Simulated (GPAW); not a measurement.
# Calculated records

```json
{"subject": "Work function of Ta2NOS MXene monolayer at several levels", "lattice_ang": [[3.1887, 0.0, 0.0], [-1.5944, 2.7615, 0.0], [0.0, 0.0, 23.057]], "atoms": [["S", 0.3333, 0.6667, 0.3903], ["Ta", 0.6667, 0.3333, 0.4611], ["N", 0.0, 0.0, 0.5154], ["Ta", 0.3333, 0.6667, 0.5639], ["O", 0.6667, 0.3333, 0.6097]], "method": "GPAW, PAW setups; slab in vacuum (and 2 further levels or steps)", "program": "GPAW 26.7.0", "settings_of_one_run": "mode pw, cutoff 500 eV, PBE, k mesh (12, 12), fermi-dirac smearing, smearing width 0.05 eV, nbands 160, dipole on, probe 6.8 Å, vac 9 Å", "cost": "9 runs, 46 min in all on 1 thread of Arm Neoverse V1, shared host (the runs of this entry)", "notes": "The cell holds an odd number of electrons, so without spin polarisation it must come out metallic and without a moment, whatever its true state. The layer’s cell and atoms come from the relaxation; spin-orbit coupling and temperature are left out.", "results": {"work_function_upper_and_lower_face": "5.035 and 5.042 eV", "dipole_along_the_normal": "3.7e-5 e Å, near the numerical noise"}}
```

[Logs are printed without paths, hosts, clocks, repeated set-up lines and the standing remarks that a program may print on its own settings, such as how far it seeks lower states.]

[Hosts, paths, dates, database ids (printed as entryN), source tags and the programs' standing remarks are cut or masked in the printed files.]
